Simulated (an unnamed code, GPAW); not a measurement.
# Cutoff, mesh and smearing for 2H-LaBr2 bilayer, AA

Aim: the settings at which the work function of 2H-LaBr2 bilayer, AA stops moving. Where a layer proves gapped, the work function hangs on where the smearing puts the Fermi level, and the band edges take its place.

Program: GPAW 26.7.0 and the unnamed code. Level of theory: unnamed-code plane waves; layer without images along its normal, relaxation of atoms and in-plane cell, with D3(BJ) dispersion, in the first sound run; inputs show where later runs differ. Results are calculated unless marked as measured.

## 1. The structure

The cell holds 6 atoms: 4 Br and 2 La. Cell: a = 4.191 Å, b = 4.191 Å, c = 27.493 Å, α = 90.0°, β = 90.0°, γ = 120.0°. Regions: layer 1: 2H-LaBr2, 3 atoms (2 Br and 1 La); layer 2: 2H-LaBr2, 3 atoms (2 Br and 1 La). Vacuum lies along c.

## 2. Relaxation

Forces are removed first; all later runs use this geometry.

input.yaml reads:

```yaml
crystal:
  lattice:
    - [4.191132, 0.0, 0.0]
    - [-2.095566, 3.6296267826, 0.0]
    - [0.0, 0.0, 27.4932130669]
  atoms:
    - { symbol: Br, position: [0.3333333333, 0.6666666667, 0.2909809043] }
    - { symbol: La, position: [0.0, 0.0, 0.3663923617], spin: 1.0 }
    - { symbol: Br, position: [0.3333333333, 0.6666666667, 0.4418038192] }
    - { symbol: Br, position: [0.3333333333, 0.6666666667, 0.5581961808] }
    - { symbol: La, position: [0.0, 0.0, 0.6336076383], spin: -1.0 }
    - { symbol: Br, position: [0.3333333333, 0.6666666667, 0.7090190957] }
  periodic: [true, true, false]
magnetization:
  spin_polarized: true
kpoints:
  mp_grid: { grid: [9, 9, 1] }
hamiltonian:
  xc: pbe
  dispersion: d3bj
scf:
  occupations: { method: fermi_dirac, width: 0.05 }
relax:
  f_tol: 0.01
  max_steps: 90
  cell: {}
```

On the command line:

```sh
$ dft run input.yaml --threads 4 --pin off --max-ram 8192MiB --backend cpu --events-out ev --progress --plain --runs-dir out
```

Numbers of over 12 decimals in the logs are rounded to 6 here.

The program printed:

```text
Warning: crystal.periodic: the lattice vector that does not repeat stood 0.000° off the slab's normal, 27.493 Å along it as the deck builds it. The run solves the slab on a vector along the normal, 46.786 Å long, with every atom where it was (on the deck's vector they left 16.00 Å outside them, and the widest stretch free of ions among them is 3.20 Å). A fractional position that the run reports is one of the run's ce [...]
crystal.periodic: the lattice vector that does not repeat stood 0.000° off the slab's normal, 27.493 Å along it as the deck builds it. The run solves the slab on a vector along the normal, 46.786 Å long, with every atom where it was (on the deck's vector they left 16.00 Å outside them, and the widest stretch free of ions among them is 3.20 Å). A fractional position that the run reports is one of the run's cell, which [...]
Engine: dft, x86_64-unknown-linux-gnu
Pseudopotentials: kind: paw
Pseudopotential: Br, paw, valence charge 7, recommended cutoff 420 eV (normal), Br.paw
Pseudopotential: La, paw, valence charge 11, recommended cutoff 420 eV (normal), La.paw
Functional definition: PBE
  parameter kappa = 0.804
  parameter beta = 0.066725
  exchange = pbe_x(kappa = kappa, mu = beta*pi^2/3)
  correlation = pbe_c(beta = beta)
Crystal: 6 atoms, lattice volume = 711.727 Å³
Basis set: ecut = 420 eV, 13723 PW (Γ), exchange–correlation on 60×60×640 points (8 copies of the dense FFT grid, shifted against one another)
Bands: 32, of which v1, the nominal top of the filled ones, is band 25 counted from 1 (24 counted from 0)
Symmetry: 6 space group operations
Space group: P3m1 (ITA 156), of the structure as read, at distance tolerance 8.9e-5 Å
Magnetic group: BNS 187.212 (UNI 1442), of the structure as read, at distance tolerance 8.9e-5 Å
k-points: 12 of 81 (time reversal used)
Non-local potential: Br, projectors of the file, l = 0: 2, l = 1: 2, l = 2: 2
Non-local potential: La, projectors of the file, l = 0: 3, l = 1: 2, l = 2: 2, l = 3: 3
PAW form: soft (Blöchl's): semilocal exchange-correlation on the pseudo side does not see the compensation charge
PAW one-centre angular grid: Br, 110 points (default); XC on 64 Gauss nodes
PAW one-centre angular grid: La, 590 points (default); XC on 64 Gauss nodes
Initial density: superposition of atomic densities (neutral atoms: chi_scale 0, normalization atom)
Starting moments: Σ|m| = 2 μB on 2 of 6 sites
Initial wavefunctions: pseudopotential atomic-orbital guess
Functional: x = pbe(κ = 0.804, μ = 0.219515), c = pbe(β = 0.066725)
iter 1 solved again at ethr=2.37e-3 eV; its pass at ethr=3.10e-3 eV (dr2=1.19e0 eV) is discarded
SCF iter   1: F=—  HF=-23644.538964 eV  |F-HF|=—  |Δ(HF+E_count)|=         —  Δρ=5.63e-3 (↑5.63e-3 ↓5.63e-3)  dr2=1.19e0  dr2_m=6.46e-2  M=-0.000 μB ∫|m|=1.762 μB  β_m=0.30  ethr=2.37e-3  ⟨swp⟩=1.0  Hψ=5827  notcnv=0
Mixer restart at iter 1: flushing history
preconditioner: auto → Resta (q_TF=auto, 1.753 Å⁻¹)  ε∞=3.0  [insulator: Δε(μ)=0.135 eV  Ē_g=4.984 eV  σ=0.050 eV  W_gap=0.59  n_scr=56 (ndim 8)  ℏωp=7.1 eV  f_vac=0.672  D(μ)=2.93/eV (n_scr^D=12)  ε∞_Penn≈3.0  vacuum switching on, ρ_ref=1.8e-3 e/Å³]
spin=Collinear: Resta preconditioning applied to the charge; magnetization (m = ρ↑ − ρ↓) channel mixes plain (no charge-response kernel on spin).
SCF iter   2: F=—  HF=-23644.473929 eV  |F-HF|=—  |Δ(HF+E_count)|=   6.50e-2  Δρ=3.95e-3 (↑3.92e-3 ↓3.95e-3)  dr2=5.87e-1  dr2_m=3.29e-2  M=0.000 μB ∫|m|=1.914 μB  β_m=0.62  ethr=2.37e-3  ⟨swp⟩=4.6  Hψ=1217  notcnv=0  defer=7
SCF iter   3: F=—  HF=-23644.652746 eV  |F-HF|=—  |Δ(HF+E_count)|=   1.79e-1  Δρ=1.43e-3 (↑1.30e-3 ↓1.43e-3)  dr2=7.07e-2  dr2_m=1.12e-3  M=0.000 μB ∫|m|=2.020 μB  β_m=0.75  ethr=1.17e-3  ⟨swp⟩=6.0  Hψ=2142  notcnv=0  defer=2
SCF iter   4: F=—  HF=-23644.637478 eV  |F-HF|=—  |Δ(HF+E_count)|=         —  Δρ=4.15e-4 (↑4.14e-4 ↓4.15e-4)  dr2=5.57e-3  dr2_m=4.71e-4  M=0.000 μB ∫|m|=2.012 μB  β_m=0.75  ethr=1.41e-4  ⟨swp⟩=6.8  Hψ=2246  notcnv=0  defer=1
SCF iter   5: F=—  HF=-23644.640820 eV  |F-HF|=—  |Δ(HF+E_count)|=   3.34e-3  Δρ=2.19e-4 (↑2.10e-4 ↓2.19e-4)  dr2=2.28e-3  dr2_m=5.46e-5  M=0.000 μB ∫|m|=2.010 μB  β_m=0.80  ethr=1.11e-5  ⟨swp⟩=3.4  Hψ=1775  notcnv=0
SCF iter   6: F=—  HF=-23644.640601 eV  |F-HF|=—  |Δ(HF+E_count)|=   2.18e-4  Δρ=7.60e-5 (↑7.60e-5 ↓7.10e-5)  dr2=1.81e-4  dr2_m=1.19e-5  M=0.000 μB ∫|m|=2.011 μB  β_m=0.80  ethr=4.57e-6  ⟨swp⟩=3.6  Hψ=1722  notcnv=0
SCF iter   7: F=—  HF=-23644.640530 eV  |F-HF|=—  |Δ(HF+E_count)|=   7.19e-5  Δρ=2.39e-5 (↑2.20e-5 ↓2.39e-5)  dr2=2.69e-5  dr2_m=5.00e-7  M=-0.000 μB ∫|m|=2.010 μB  β_m=0.80  ethr=3.62e-7  ⟨swp⟩=3.3  Hψ=1811  notcnv=0
SCF iter   8: F=—  HF=-23644.640524 eV  |F-HF|=—  |Δ(HF+E_count)|=   5.45e-6  Δρ=1.28e-5 (↑1.05e-5 ↓1.28e-5)  dr2=6.51e-6  dr2_m=1.22e-7  M=0.000 μB ∫|m|=2.010 μB  β_m=0.80  ethr=5.39e-8  ⟨swp⟩=3.7  Hψ=1665  notcnv=0
SCF iter   9: F=—  HF=-23644.640522 eV  |F-HF|=—  |Δ(HF+E_count)|=   1.75e-6  Δρ=2.75e-6 (↑2.75e-6 ↓2.52e-6)  dr2=4.31e-7  dr2_m=5.38e-9  M=-0.000 μB ∫|m|=2.010 μB  β_m=0.81  ethr=1.30e-8  ⟨swp⟩=2.9  Hψ=1501  notcnv=0
SCF iter  10: F=—  HF=-23644.640522 eV  |F-HF|=—  |Δ(HF+E_count)|=   2.68e-8  Δρ=6.35e-7 (↑6.35e-7 ↓6.28e-7)  dr2=4.10e-8  dr2_m=5.83e-10  M=0.000 μB ∫|m|=2.010 μB  β_m=0.80  ethr=8.62e-10  ⟨swp⟩=3.8  Hψ=1752  notcnv=0
SCF iter  11: F=-23644.640522 eV  HF=-23644.640522 eV  |F-HF|=9.50e-9  |Δ(HF+E_count)|=   1.98e-9  Δρ=3.72e-7 (↑2.75e-7 ↓3.72e-7)  dr2=1.16e-8  dr2_m=1.10e-10  M=-0.000 μB ∫|m|=2.010 μB  ethr=8.20e-11  ⟨swp⟩=3.7  Hψ=3502  notcnv=0
SCF 1 converged in 11 iterations: F = -23644.640522 eV  dr2 = 1.16e-8
  greatest PAW one-centre occupation: 0.971 electrons in one spin orbital (limit 2), on the La atom at site 4 (counted from 0), in its partial waves of l = 0
relax step   1: F+E_penalty+E_count = -23644.64052230 eV  Δ(F+E_penalty+E_count) = +0.000e0 eV  max|allowed force component| = 1.265e0 eV/Å  Δτ_max = 0.0000 Å  P = -4.994 N/m  Ω = 711.727 Å³  fix = [c, alpha, beta]  reactions: c -0.000 N/m  (11 SCF iters, dr2 threshold 1.00e-7 eV, accepted)
Crystal: 6 atoms, lattice volume = 694.884 Å³
Basis set: ecut = 420 eV, 13369 PW (Γ), exchange–correlation on 60×60×640 points (8 copies of the dense FFT grid, shifted against one another)
Initial density: handed on by an earlier stage of this run
Starting moments: Σ|m| = 2 μB on 2 of 6 sites; this step starts from the density that it was given
Initial wavefunctions: those handed on with the density
iter 1 solved again at ethr=9.27e-4 eV; its pass at ethr=3.10e-3 eV (dr2=4.63e-1 eV) is discarded
[...]
SCF iter   4: F=—  HF=-23645.112905 eV  |F-HF|=—  |Δ(HF+E_count)|=   2.18e-4  Δρ=3.24e-5 (↑3.24e-5 ↓3.20e-5)  dr2=3.35e-5  dr2_m=2.02e-6  M=-0.000 μB ∫|m|=2.023 μB  β_m=0.75  ethr=9.63e-7  ⟨swp⟩=3.1  Hψ=1664  notcnv=0  defer=1
SCF iter   5: F=—  HF=-23645.112909 eV  |F-HF|=—  |Δ(HF+E_count)|=   3.72e-6  Δρ=1.02e-5 (↑1.02e-5 ↓1.01e-5)  dr2=3.64e-6  dr2_m=1.00e-7  M=-0.000 μB ∫|m|=2.023 μB  β_m=0.85  ethr=6.71e-8  ⟨swp⟩=3.3  Hψ=1678  notcnv=0
iter 6 did not close the SCF: its close was put off for a magnetic moment that had not settled (scf_convergence_deferred on its scf_iter line)
SCF iter   6: F=-23645.112909 eV  HF=-23645.112909 eV  |F-HF|=7.39e-8  |Δ(HF+E_count)|=   2.01e-7  Δρ=1.72e-6 (↑1.67e-6 ↓1.72e-6)  dr2=1.59e-7  dr2_m=3.37e-9  M=-0.000 μB ∫|m|=2.023 μB  β_m=0.89  ethr=1.20e-9  ⟨swp⟩=4.8  Hψ=4158  notcnv=0
SCF iter   7: F=-23645.112909 eV  HF=-23645.112909 eV  |F-HF|=5.85e-8  |Δ(HF+E_count)|=   1.50e-9  Δρ=8.63e-7 (↑8.63e-7 ↓8.43e-7)  dr2=7.12e-8  dr2_m=9.07e-10  M=-0.000 μB ∫|m|=2.023 μB  ethr=3.18e-10  ⟨swp⟩=2.9  Hψ=2723  notcnv=0
SCF 3 converged in 7 iterations: F = -23645.112909 eV  dr2 = 7.12e-8
  greatest PAW one-centre occupation: 0.971 electrons in one spin orbital (limit 2), on the La atom at site 1 (counted from 0), in its partial waves of l = 0
relax step   3: F+E_penalty+E_count = -23645.11290879 eV  Δ(F+E_penalty+E_count) = -2.676e-2 eV  max|allowed force component| = 6.988e-2 eV/Å  Δτ_max = 0.0828 Å  P = -0.235 N/m  Ω = 679.232 Å³  energy of the carried Pulay correction = +4.362e-4 eV  fix = [c, alpha, beta]  reactions: c -0.000 N/m  (7 SCF iters, dr2 threshold 6.00e-7 eV, accepted)
[...]
relax step   4: F+E_penalty+E_count = -23645.11793570 eV  Δ(F+E_penalty+E_count) = -5.027e-3 eV  max|allowed force component| = 2.121e-2 eV/Å  Δτ_max = 0.0670 Å  P = +0.051 N/m  Ω = 672.410 Å³  energy of the carried Pulay correction = +5.304e-4 eV  fix = [c, alpha, beta]  reactions: c +0.000 N/m  (7 SCF iters, dr2 threshold 3.05e-7 eV, accepted)
[...]
relax step   5: F+E_penalty+E_count = -23645.11855743 eV  Δ(F+E_penalty+E_count) = -6.217e-4 eV  max|allowed force component| = 8.021e-3 eV/Å  Δτ_max = 0.0267 Å  P = +0.016 N/m  Ω = 673.923 Å³  energy of the carried Pulay correction = +5.095e-4 eV  fix = [c, alpha, beta]  reactions: c +0.000 N/m  (7 SCF iters, dr2 threshold 2.81e-8 eV, accepted)
Initial wavefunctions: pseudopotential atomic-orbital guess (no wavefunctions were taken with the density)
iter 1 solved again at ethr=1.30e-7 eV; its pass at ethr=3.10e-3 eV (dr2=6.49e-5 eV) is discarded
SCF iter   1: F=—  HF=-23645.117853 eV  |F-HF|=—  |Δ(HF+E_count)|=         —  Δρ=6.96e-6 (↑6.96e-6 ↓6.95e-6)  dr2=1.86e-7  dr2_m=4.63e-9  M=-0.000 μB ∫|m|=2.024 μB  β_m=0.65  ethr=1.30e-7  ⟨swp⟩=10.3  Hψ=9710  notcnv=0
preconditioner: auto → Resta (q_TF=auto, 1.769 Å⁻¹)  ε∞=2.9  [insulator: Δε(μ)=0.571 eV  Ē_g=5.241 eV  σ=0.050 eV  W_gap=0.99  n_scr=26 (ndim 8)  ℏωp=7.3 eV  f_vac=0.680  D(μ)=0.02/eV (n_scr^D=0)  ε∞_Penn≈2.9  vacuum switching on, ρ_ref=2.0e-3 e/Å³]
spin=Collinear: Resta preconditioning applied to the charge; magnetization (m = ρ↑ − ρ↓) channel mixes plain (no charge-response kernel on spin).
SCF iter   2: F=—  HF=-23645.117949 eV  |F-HF|=—  |Δ(HF+E_count)|=   9.50e-5  Δρ=2.72e-6 (↑2.71e-6 ↓2.72e-6)  dr2=3.48e-8  dr2_m=6.88e-10  M=-0.000 μB ∫|m|=2.024 μB  β_m=0.64  ethr=3.73e-10  ⟨swp⟩=4.5  Hψ=2279  notcnv=0
SCF iter   3: F=—  HF=-23645.117949 eV  |F-HF|=—  |Δ(HF+E_count)|=   1.43e-7  Δρ=4.53e-7 (↑4.53e-7 ↓4.50e-7)  dr2=6.67e-9  dr2_m=1.12e-10  M=-0.000 μB ∫|m|=2.024 μB  β_m=0.58  ethr=6.95e-11  ⟨swp⟩=3.7  Hψ=1757  notcnv=0
SCF iter   4: F=—  HF=-23645.117949 eV  |F-HF|=—  |Δ(HF+E_count)|=   1.99e-9  Δρ=1.03e-7 (↑1.02e-7 ↓1.03e-7)  dr2=1.15e-10  dr2_m=3.09e-12  M=-0.000 μB ∫|m|=2.024 μB  β_m=0.65  ethr=1.33e-11  ⟨swp⟩=2.9  Hψ=1439  notcnv=0
SCF iter   5: F=-23645.117949 eV  HF=-23645.117949 eV  |F-HF|=1.16e-10  |Δ(HF+E_count)|=  2.84e-10  Δρ=2.57e-8 (↑2.57e-8 ↓2.57e-8)  dr2=1.20e-11  dr2_m=3.89e-13  M=-0.000 μB ∫|m|=2.024 μB  ethr=1.00e-12  ⟨swp⟩=9.0  Hψ=5724  notcnv=0
SCF 6 converged in 5 iterations: F = -23645.117949 eV  dr2 = 1.20e-11
relax step   6: F+E_penalty+E_count = -23645.11794868 eV  Δ(F+E_penalty+E_count) = +6.088e-4 eV  max|allowed force component| = 8.019e-3 eV/Å  Δτ_max = 0.0000 Å  P = +0.019 N/m  Ω = 673.923 Å³  fix = [c, alpha, beta]  reactions: c +0.000 N/m  stress off target by 1.93e-2 N/m on what of the cell is left free  SCF on the basis re-selected at this cell (its energy is not comparable with the rows above)  (5 SCF iters)
basis re-selected at this cell: Δ(F+E_penalty+E_count) = +6.088e-4 eV, ΔP = +0.003 N/m vs the last step (what re-selecting the basis moved, of the pressure what is left beyond the Pulay correction that the steps carried, after the strain that the cell walked since its last selection, with what the two solves' SCF thresholds leave and, on support functions, any second-order correction that the steps lacked; it is no m [...]
SCF converged after 5 iterations
Magnetization: -0.0000 μB (25.0000 up, 25.0000 down)
Absolute magnetization: 2.0242 μB (∫|ρ↑−ρ↓|, with the PAW one-centre terms)
Spin contamination: 1.0005 ħ² per cell (⟨S²⟩ above its minimum at these occupations)
Per-site moments (μB) at R_I (Å): [(0.015851, 1.256464), (0.353183, 1.254687), (0.016242, 1.254687), (-0.016243, 1.254684), (-0.353181, 1.254684), (-0.015850, 1.256464)]
Free energy (F): -23645.117949 eV
Harris-Foulkes:  -23645.117949 eV  (|F-HF|=1.16e-10)
Internal energy: -23645.117540 eV  (E = F + TS)
E sigma→0 (E₀):  -23645.117744 eV
Entropy (-TS):   -0.000409 eV (-0.068 meV/atom)
Fermi energy:    -3.895144 eV
--- Per-component energies (eV) ---
  E_band       = -781.431733
  E_kinetic    = 918.167648
  E_local      = -111852.628657  (includes V_loc(G=0)·N_el)
  E_nonlocal   = 474.361054
  E_hartree    = 55281.998280
  E_xc         = -1336.958000
  E_vxc        = -709.754544  (∫ρ·V_xc dr)
  E_paw        = -19821.128500  (= ΣΔE_a)
  E_vpaw       = -175.573439  (= ΣTr[D̂ρ^β])
  E_aug_tail   = -0.000001  (compensation charges beyond the density's cutoff)
  E_ewald      = 52692.444391
  E_disp       = -1.373754  (pairwise vdW)
  E_smearing   = -0.000409  (= −TS)
  E_closure    = 0.000000  (closes the sum)
  Σ components = -23645.117949   (vs F -23645.117949, Δ=0.00e0)
--- Forces (eV/Å), atoms counted from 1 ---
  atom   1  Br     0.00000000    -0.00000000    -0.00698622
  atom   2  La     0.00000000    -0.00000000    -0.00330225
  atom   3  Br     0.00000000     0.00000000     0.00794825
  atom   4  Br     0.00000000     0.00000000    -0.00801888
  atom   5  La     0.00000000    -0.00000000     0.00336731
  atom   6  Br     0.00000000    -0.00000000     0.00699213
  max |Σ_I F_I| component: 3.45e-7 eV/Å
--- 2D stress c σ (N/m, compression-positive) ---
        0.019264      -0.000000       0.000000
       -0.000000       0.019264       0.000000
        0.000000       0.000000       0.000000
  P = ½ c Tr σ = 0.0193 N/m
--- Relaxed structure (5 steps of the walk, 5 accepted, 1 SCFs on fresh bases) ---
  F+E_penalty+E_count = -23645.11794868 eV   max|allowed force component| = 8.019e-3 eV/Å   (the final SCF, on the basis selected at the relaxed cell)
  cell:  # Å, volume = 673.9234 Å³
    - [4.078308, 0, 0]
    - [-2.039154, 3.531918, 0]
    - [0, 0, 46.786426]
  atoms:
    - { symbol: Br, position: [0.333333, 0.666667, 0.171747] }
    - { symbol: La, position: [-1.864714881805494e-18, -2.8783559898885975e-17, 0.213047] }
    - { symbol: Br, position: [0.333333, 0.666667, 0.254202] }
    - { symbol: Br, position: [0.333333, 0.666667, 0.333430] }
    - { symbol: La, position: [1.8646374563456958e-18, -2.8783559898885975e-17, 0.374585] }
    - { symbol: Br, position: [0.333333, 0.666667, 0.415885] }
```

Elapsed: 81 s, on 4 threads of Intel Xeon Platinum 8488C (Sapphire Rapids), shared host; peak memory 1.4 GiB; 5.1 min of CPU time.

The steps of the relaxation:

```csv
step,energy less that of the first step (eV),largest force component (eV/Å),volume (Å³)
1,0.0000,1.2651,711.73
2,-0.4456,0.1557,694.88
3,-0.4724,0.0699,679.23
4,-0.4774,0.0212,672.41
5,-0.4780,0.0080,673.92
6*,-0.4774,0.0080,673.92
```

Relaxation steps marked * repeat the geometry before them on a plane-wave basis chosen anew for their cell, so energy and pressure can jump there.

The run keeps the 6 symmetry operations that it works with, so distortions that break them were not tested.

| cell as run | before | after | change |
| --- | --- | --- | --- |
| a (Å) | 4.191 | 4.078 | -2.7 % |
| b (Å) | 4.191 | 4.078 | -2.7 % |

The atoms that moved most (Å, along periodic axes as changes of fractional coordinates times the final cell, across vacuum about the mean position):

```csv
atom,dx,dy,dz,length
Br4,0.000,0.000,0.253,0.253
Br3,0.000,0.000,-0.253,0.253
La2,0.000,0.000,-0.106,0.106
La5,0.000,0.000,0.106,0.106
Br6,0.000,0.000,-0.035,0.035
Br1,0.000,0.000,0.035,0.035
```

The relaxed structure:

```xyz
6
Lattice="4.0783 0.0000 0.0000 -2.0392 3.5319 0.0000 0.0000 0.0000 46.7864" Properties=species:S:1:pos:R:3
Br    0.0000    2.3546    8.0354
La    0.0000    0.0000    9.9677
Br    0.0000    2.3546   11.8932
Br    0.0000    2.3546   15.6000
La    0.0000    0.0000   17.5255
Br    0.0000    2.3546   19.4578
```

This step gave:

```
free energy            : -23645.1179 eV
gap by band count      : 0.5708 eV
absolute magnetization : 2.024 μB
site moments           : 0.01585, 0.3532, 0.01624, -0.01624, -0.3532, -0.01585 μB
symmetry operations    : 6
```

Site moment by atom:

```
atom  site moment (μB)
 Br1             0.016
 La2             0.353
 Br3             0.016
 Br4            -0.016
 La5            -0.353
 Br6            -0.016
```

The relaxation lowered the energy of the cell by 0.477 eV.

[end of part 1 of 3]

[Logs are printed without paths, hosts, clocks, repeated set-up lines and the standing remarks that a program may print on its own settings, such as how far it seeks lower states.]

[Hosts, paths, dates, database ids (printed as entryN), source tags and the programs' standing remarks are cut or masked in the printed files.]
